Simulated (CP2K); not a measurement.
Consider formyl cation at its PBE geometry (Å).

```xyz
3

C    -0.0047   -0.0004    0.0000
O     1.1126   -0.0087    0.0000
H    -1.1080    0.0091    0.0000
```

Method: CP2K XAS_TDP, all-electron GAPW, PBEh(45%), aug-cc-pVTZ, TDA, no relativity.

Q: Where do the C K-edge lines lie, and how strong are they?

Leading lines: C1 282.84 eV. The leading line of an atom is its first one with 35 % of the strongest within 2.5 eV of its lowest line over the strength cut. 

The first six lines of each atom computed with a strength over 0.0015:

```csv
atom,energy (eV),states,"strength, one atom"
C1 (bonded to O and H),282.84,2,0.1600
,288.73,1,0.0063
,292.32,1,0.0078
,294.08,2,0.0295
,296.89,2,0.0026
,297.58,1,0.0058
```

Lines are vertical, at one geometry, with no vibrational structure. Without a correction of the core level, line positions, and the gaps between valence and Rydberg lines, follow the share of exact exchange. At this level such K lines come out 3 to 6 eV under measured ones. These values hold no scalar relativity, about 0.1 eV for C 1s. Rydberg lines, and the discretised continuum above threshold, depend on the basis and the box. The ion (charge +1) is isolated, with no counter-ion or solvent.

Run time: 37 s on 2 threads of Arm Neoverse V1, shared host (CP2K, core-level spectrum, PBEh(45%), all-electron, CHO, 3 atoms, charge +1, basis aug-cc-pVTZ).

[Banner, clock and machine lines of the logs are left out without a mark of their own.]

[Logs are printed without paths, hosts, clocks, repeated set-up lines and the standing remarks that a program may print on its own settings, such as how far it seeks lower states.]

[Hosts, paths, dates, database ids (printed as entryN), source tags and the programs' standing remarks are cut or masked in the printed files.]
